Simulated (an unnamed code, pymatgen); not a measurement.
**From a powder pattern to the unit cell**

Radiation: Mo Kα1 X-rays, λ = 0.7093 Å. One phase. Its formula is CsV4. Its calculated density is 5.08 g/cm³.

Calculated pattern (pymatgen): kinematic powder X-ray diffraction, neutral independent atoms without anomalous dispersion, Lorentz-polarisation factor of an unpolarised beam without monochromator, isotropic B of 0.69 Å² (Cs) and 0.9 Å² (V). Listed are lines of intensity 1 or more between 0° and 30°, the first 20.

| 2θ (°) | I |
| --- | --- |
| 9.541 | 26.2 |
| 11.577 | 14.1 |
| 13.409 | 100.0 |
| 14.332 | 5.3 |
| 16.046 | 10.1 |
| 16.483 | 16.9 |
| 16.748 | 40.8 |
| 18.701 | 1.6 |
| 19.149 | 11.2 |
| 21.579 | 48.4 |
| 22.769 | 22.3 |
| 24.427 | 13.1 |
| 24.736 | 7.6 |
| 25.081 | 1.0 |
| 25.614 | 3.5 |
| 26.516 | 25.8 |
| 27.007 | 3.4 |
| 28.239 | 6.8 |
| 28.847 | 6.1 |
| 28.895 | 3.5 |

Q: What are the crystal system, the lattice parameters and the possible space groups?

A cell with tetragonal axes accounts for every line: 1/d² = (h² + k²)/a² + l²/c². Least squares over the listed lines gives 1/a² = 0.077444 and 1/c² = 0.003437 Å⁻².

| 2θ (°) | 1/d² obs | hkl | 1/d² calc |
| --- | --- | --- | --- |
| 9.541 | 0.05499 | 004 | 0.05499 |
| 11.577 | 0.08087 | 101 | 0.08088 |
| 13.409 | 0.10837 | 103 | 0.10837 |
| 14.332 | 0.12372 | 006 | 0.12372 |
| 16.046 | 0.15488 | 110 | 0.15489 |
| 16.483 | 0.16337 | 105 | 0.16336 |
| 16.748 | 0.16863 | 112 | 0.16863 |
| 18.701 | 0.20988 | 114 | 0.20988 |
| 19.149 | 0.21996 | 008 | 0.21996 |
| 21.579 | 0.27862 | 116 | 0.27861 |
| 22.769 | 0.30978 | 200 | 0.30977 |
| 24.427 | 0.35583 | 109 | 0.35582 |
| 24.736 | 0.36475 | 204 | 0.36476 |
| 25.081 | 0.37483 | 118 | 0.37484 |
| 25.614 | 0.39067 | 211 | 0.39066 |
| 26.516 | 0.41816 | 213 | 0.41815 |
| 27.007 | 0.43350 | 206 | 0.43350 |
| 28.239 | 0.47313 | 215 | 0.47314 |
| 28.847 | 0.49329 | 1 0 11 | 0.49330 |
| 28.895 | 0.49490 | 0 0 12 | 0.49490 |

Cell: a = 3.5934 Å, c = 17.0578 Å; volume 220.3 Å³.

All indices obey h+k+l=2n, so the lattice is body-centred (I). The space group sets no further condition on zones or rows. Absences alone leave I4, I-4, I4/m, I422, I4mm, I-4m2, I-42m and I4/mmm; intensities must choose among them.

Z = ρV/(1.6605 M) = 5.08 × 220.3/(1.6605 × 336.67) = 2.00, so Z = 2.

The structure behind the pattern is CsV4 in I4/mmm (no. 139):

```
site  atom    x    y       z
  2a    Cs    0    0       0
  4d     V  1/2    0     1/4
  4e     V  1/2  1/2  0.1521
```

A made-up structure: cell and coordinates come from a PBEsol relaxation of a made-up starting structure.

Measured cost of the runs behind these results (CsV4), all on 4 threads of Arm Neoverse V1, shared host:

| program | run | level | atoms | k-mesh | cutoff | wall time |
| --- | --- | --- | --- | --- | --- | --- |
| pymatgen | X-ray powder pattern | – | – | – | – | 1.4 s |
| unnamed code | cell relaxation | PBEsol, spin-polarised | 5 | 8×8×8 | 420 eV | 4.4 min |

[Logs are printed without paths, hosts, clocks, repeated set-up lines and the standing remarks that a program may print on its own settings, such as how far it seeks lower states.]

[A formula made up here can match a known compound.]
